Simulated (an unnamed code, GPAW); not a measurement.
# The basis that the transmission of a B chain with CO on top of one atom needs, part 3 of 3

How well does a B chain with CO on top of one atom conduct at low bias, and how far do basis and functional move the answer?

GPAW 26.7.0 and the unnamed code; unnamed-code plane waves; Landauer transmission by layers, zero bias (the session's first sound run).

So far, transmission at the Fermi level (one spin): step 2 (plane waves, PBE) 1.58; step 4 (double-zeta polarised basis, PBE, GPAW) 1.58; step 5 (single-zeta polarised basis, PBE, GPAW) 1.54; step 6 (minimal basis, PBE, GPAW) 1.44; step 7 (revPBE in the dzp basis: xc = "revPBE") 1.58.

### Step 10. Potential alignment off, grid spacing 0.22, mixing 0.25

Without the shift, lead and junction are matched by their Fermi levels alone. The real-space grid carries density and potential; a coarse one breaks translation symmetry along the lead and scatters electrons that should pass. Mixing changes the road to self-consistency, not its end. The mixing history changes the road to self-consistency, not its end.

This step: GPAW LCAO, PAW setups; Landauer transmission from Green's functions with principal layers (ASE), zero bias (GPAW 26.7.0).

run.py

```python
import json
import numpy as np
from ase import Atoms
from ase.transport.calculators import TransportCalculator
from gpaw import GPAW, FermiDirac
from gpaw.lcao.tools import get_lcao_hamiltonian
from scipy.linalg import eigh

# The junction with lead layers at both ends, along the third cell vector
device = Atoms(
    ['B', 'B', 'B', 'B', 'B', 'B', 'B', 'C', 'O', 'B', 'B', 'B', 'B', 'B', 'B'],
    positions=[
        [4.50000, 4.50000, 0.77500],
        [4.50000, 4.50000, 2.32500],
        [4.50000, 4.50000, 3.87500],
        [4.50000, 4.50000, 5.42500],
        [4.50000, 4.50000, 6.97500],
        [4.50000, 4.50000, 8.52500],
        [4.50000, 4.50000, 10.07500],
        [5.76910, 4.50000, 10.07500],
        [6.92910, 4.50000, 10.07500],
        [4.50000, 4.50000, 11.62500],
        [4.50000, 4.50000, 13.17500],
        [4.50000, 4.50000, 14.72500],
        [4.50000, 4.50000, 16.27500],
        [4.50000, 4.50000, 17.82500],
        [4.50000, 4.50000, 19.37500]],
    cell=[[9.0, 0.0, 0.0], [0.0, 9.0, 0.0], [0.0, 0.0, 20.15]],
    pbc=True)

# One principal layer of the lead: the first 4 atoms of the device
lead = Atoms(
    ['B', 'B', 'B', 'B'],
    positions=[
        [4.50000, 4.50000, 0.77500],
        [4.50000, 4.50000, 2.32500],
        [4.50000, 4.50000, 3.87500],
        [4.50000, 4.50000, 5.42500]],
    cell=[[9.0, 0.0, 0.0], [0.0, 9.0, 0.0], [0.0, 0.0, 6.2]],
    pbc=True)

settings = dict(mode='lcao', basis='dzp', xc='PBE', h=0.22,
                occupations=FermiDirac(0.1), maxiter=250,
                mixer=dict(beta=0.25, nmaxold=12, weight=100.0),
                convergence=dict(density=0.0001))
energies = np.arange(-3, 3 + 1e-9, 0.075)
eta = 0.0001
n1, n2 = 1, 1
# k and -k transmit alike, so half of the mesh across the current serves
mesh = [(i, j) for i in range(n1) for j in range(n2) if (i, j) <= (-i % n1, -j % n2)]
weights = np.array([1 if (i, j) == (-i % n1, -j % n2) else 2 for i, j in mesh]) / (n1 * n2)

# [... helper functions left out ...]
fermi_lead = ground_state(lead, (1, 1, 18), 'lead.txt')
fermi_device = ground_state(device, (1, 1, 4), 'device.txt')
# [... loop over the mesh left out, but for ...]
        # Lead and device are aligned by their Fermi levels alone
        shift = 0.0
# [...]
kT = 8.617333e-5 * 300
bias = [0.1, 0.2, 0.5, 1.0, 1.5, 2.0]
# [... integrals and printing left out ...]
```

On the command line:

```
$ OMP_NUM_THREADS=1 OPENBLAS_NUM_THREADS=2 python run.py
```

Output:

```text
basis functions: device 195, principal layer 52
Fermi level: lead -4.8875 eV, device -4.7355 eV; lead shifted by 0.0000 eV
largest coupling past the next layer 9.33e-05 eV, largest misfit of the first layer 0.092 eV
  E-E_F (eV)   T (one spin)  [channel counts left out]
    -3.000    4.4491e-01
    -2.925    2.5657e-01
    -2.850    1.2097e-01
    -2.775    4.6528e-02
    -2.700    1.3958e-02
    -2.625    2.7268e-03
    -2.550    1.4507e-04
    -2.475    4.6762e-05
    -2.400    1.2029e-10
    -2.325    2.2430e-12
    -2.250    6.9013e-13
    -2.175    5.1712e-13
    -2.100    4.8473e-13
    -2.025    4.7331e-13
    -1.950    4.6450e-13
    -1.875    4.5529e-13
[...]
2.475    1.5363e+00
     2.550    1.5340e+00
     2.625    1.5305e+00
     2.700    1.5260e+00
     2.775    1.5205e+00
     2.850    1.5142e+00
     2.925    1.5071e+00
     3.000    1.4994e+00
conductance at 300 K: 1.5629 G0 a cell; thermopower -1.048 uV/K
current from the zero-bias T(E) at 0.1 V: 12.102 uA
current from the zero-bias T(E) at 0.2 V: 24.166 uA
current from the zero-bias T(E) at 0.5 V: 59.731 uA
current from the zero-bias T(E) at 1.0 V: 114.73 uA
current from the zero-bias T(E) at 1.5 V: 161.11 uA
current from the zero-bias T(E) at 2.0 V: 194.14 uA
```

Numbers from this step:

- conductance: 1.563 G₀
- largest coupling past the next principal layer: 9.33e-5 eV
- largest misfit of the first principal layer: 0.09162 eV
- shift that aligns the lead: 0 eV
- transmission at the Fermi level (one spin): 1.566

One spin. Transmission, zone mean against energy, zero at the Fermi level:

energy (eV), transmission, zone mean and a bar:
```
    -3.00       0.44 ########
    -2.77       0.05 #
    -2.55       0.00 
    -2.40       0.00 
    -2.17       0.00 
    -1.95       0.00 
    -1.73       0.00 
    -1.57       0.00 
    -1.35       0.00 
    -1.12       0.00 
    -0.90       0.16 ###
    -0.75       0.66 #############
    -0.53       1.10 #####################
    -0.30       1.39 ##########################
    -0.07       1.54 #############################
     0.00       1.57 ##############################
     0.07       1.58 ##############################
     0.15       1.58 ##############################
     0.30       1.56 ##############################
     0.53       1.51 #############################
     0.75       1.46 ############################
     0.90       1.44 ###########################
     1.12       1.42 ###########################
     1.35       1.44 ###########################
     1.57       1.46 ############################
     1.73       1.49 ############################
     1.95       1.51 #############################
     2.17       1.53 #############################
     2.40       1.54 #############################
     2.55       1.53 #############################
     2.77       1.52 #############################
     3.00       1.50 #############################
```

Not self-consistent under bias; the bias window is split evenly. Table of current through one cell, from the zero-bias transmission by bias:

| bias (V) | current through one cell, from the zero-bias transmission (μA) |
| --- | --- |
| 0.100 | 12.1 |
| 0.200 | 24.2 |
| 0.500 | 59.7 |
| 1.000 | 115 |
| 1.500 | 161 |
| 2.000 | 194 |

Transmission of the three most open eigenchannels against energy, zero at the Fermi level:

| energy (eV) | channel 1 | channel 2 | channel 3 |
| --- | --- | --- | --- |
| -3.0000 | 0.445 | 0 | 0 |
| -2.7750 | 0.0465 | 0 | 0 |
| -2.4750 | 4.7e-5 | 0 | 0 |
| -2.2500 | 0 | 0 | 0 |
| -2.0250 | 0 | 0 | 0 |
| -1.7250 | 0 | 0 | 0 |
| -1.5000 | 0 | 0 | 0 |
| -1.2750 | 1.2e-12 | 0 | 0 |
| -0.9750 | 4.7e-9 | 1.2e-9 | 0 |
| -0.7500 | 0.449 | 0.211 | 0 |
| -0.5250 | 0.693 | 0.402 | 0 |
| -0.2250 | 0.862 | 0.595 | 0 |
| 0.0000 | 0.912 | 0.654 | 0 |
| 0.2250 | 0.919 | 0.653 | 0 |
| 0.5250 | 0.887 | 0.624 | 0 |
| 0.7500 | 0.847 | 0.613 | 0 |
| 0.9750 | 0.806 | 0.623 | 0 |
| 1.2750 | 0.765 | 0.665 | 0 |
| 1.5000 | 0.745 | 0.709 | 0 |
| 1.7250 | 0.755 | 0.731 | 0 |
| 2.0250 | 0.807 | 0.714 | 0 |
| 2.2500 | 0.838 | 0.698 | 0 |
| 2.4750 | 0.861 | 0.675 | 0 |
| 2.7750 | 0.886 | 0.634 | 0 |
| 3.0000 | 0.903 | 0.596 | 0 |

The conductance, 1.56 G₀, lies 0.9 % below that of the dzp run.

### Step 11. K-points along the lead 4, grid spacing 0.14, broadening 0.05

The lead's own mesh along the current sets its density and potential; where the lead is aligned to the junction's end layer, a rigid shift drops out. The real-space grid carries density and potential; a coarse one breaks translation symmetry along the lead and scatters electrons that should pass. The broadening keeps the Green's functions finite; too large a value absorbs electrons where channels are open and leaks them where none are.

run.py, as its differences from that of step 10:

```diff
@@ -41,8 +41,8 @@
 
-settings = dict(mode='lcao', basis='dzp', xc='PBE', h=0.22,
+settings = dict(mode='lcao', basis='dzp', xc='PBE', h=0.14,
                 occupations=FermiDirac(0.1), maxiter=250,
-                mixer=dict(beta=0.25, nmaxold=12, weight=100.0),
+                mixer=dict(beta=0.1, nmaxold=8, weight=100.0),
                 convergence=dict(density=0.0001))
 energies = np.arange(-3, 3 + 1e-9, 0.075)
-eta = 0.0001
+eta = 0.05
 n1, n2 = 1, 1
@@ -53,7 +53,7 @@
 # [... helper functions left out ...]
-fermi_lead = ground_state(lead, (1, 1, 18), 'lead.txt')
+fermi_lead = ground_state(lead, (1, 1, 4), 'lead.txt')
 fermi_device = ground_state(device, (1, 1, 4), 'device.txt')
 # [... loop over the mesh left out, but for ...]
-        # Lead and device are aligned by their Fermi levels alone
-        shift = 0.0
+        # Shift the lead onto the potential of the device's first layer
+        shift = ((H[:, 0, 0] - H0[:, 0, 0]) / S0[0, 0]).real.mean()
 # [...]
```

Output:

```text
basis functions: device 195, principal layer 52
Fermi level: lead -4.8953 eV, device -4.7370 eV; lead shifted by 0.0146 eV
largest coupling past the next layer 9.57e-05 eV, largest misfit of the first layer 0.067 eV
  E-E_F (eV)   T (one spin)  [channel counts left out]
    -3.000    1.7787e-01
    -2.925    1.0283e-01
    -2.850    4.9071e-02
    -2.775    1.8757e-02
    -2.700    5.4247e-03
    -2.625    1.0358e-03
    -2.550    1.0247e-04
    -2.475    2.8273e-05
    -2.400    9.6109e-06
    -2.325    7.8343e-07
    -2.250    2.5310e-07
    -2.175    1.9472e-07
    -2.100    1.8316e-07
    -2.025    1.7844e-07
    -1.950    1.7466e-07
    -1.875    1.7085e-07
[...]
2.475    1.1306e+00
     2.550    1.1317e+00
     2.625    1.1321e+00
     2.700    1.1317e+00
     2.775    1.1307e+00
     2.850    1.1290e+00
     2.925    1.1267e+00
     3.000    1.1237e+00
conductance at 300 K: 0.91414 G0 a cell; thermopower -2.986 uV/K
current from the zero-bias T(E) at 0.1 V: 7.0778 uA
current from the zero-bias T(E) at 0.2 V: 14.126 uA
current from the zero-bias T(E) at 0.5 V: 34.807 uA
current from the zero-bias T(E) at 1.0 V: 66.214 uA
current from the zero-bias T(E) at 1.5 V: 92.226 uA
current from the zero-bias T(E) at 2.0 V: 112.59 uA
```

The run finished with changed settings (lead_nz = 4, h = 0.14 and eta = 0.05); it serves as a test.

Side by side:

```csv
quantity,this run,sound run,difference
conductance (G₀),0.91414,1.5769,-0.663
largest coupling past the next principal layer (eV),9.569e-5,9.712e-5,-1.4e-6
largest misfit of the first principal layer (eV),0.066793,0.066773,2.0e-5
shift that aligns the lead (eV),0.014598,0.023638,-0.00904
transmission at the Fermi level (one spin),0.91659,1.5806,-0.664
```

The two runs differ clearly in the conductance: 0.914 G₀ against 1.58 G₀.

### Step 12. Results

| Item | Value |
| --- | --- |
| conductance | 1.58 G₀ |
| transmission at the Fermi level, mean of the spins | 1.58 |
| thermopower | about 0 (under 1.5 μV/K) |

In words: In the dzp basis the junction conducts 1.58 G₀ at 300 K, with T = 1.58 a spin at the Fermi level; the sz basis reaches that conductance within 10 %. Plane waves (PBE) give T = 1.58 there. At the Fermi level two eigenchannels carry the current (0.92 and 0.66). Measured against the first run (pw-pbe), the nearest curve is that of pw-low (r.m.s. 0.040) and the farthest that of sz (0.18). The geometry was built from estimated bond lengths and not relaxed, so the numbers describe this model structure. The run had no spin polarisation, so a magnetic state, which chains and small molecules with open shells often have, wasn't tested. An evenly spaced straight chain is an idealisation: free chains tend to dimerise, zigzag or, where a band edge lies near the Fermi level, turn magnetic. The currents use the zero-bias T(E) throughout, which holds only while the bias is small against the distance to the nearest feature. The energy step is wider than the thermal energy, so the conductance and thermopower rest on interpolation of T(E).

[Logs are printed without paths, hosts, clocks, repeated set-up lines and the standing remarks that a program may print on its own settings, such as how far it seeks lower states.]

[Hosts, paths, dates, database ids (printed as entryN), source tags and the programs' standing remarks are cut or masked in the printed files.]
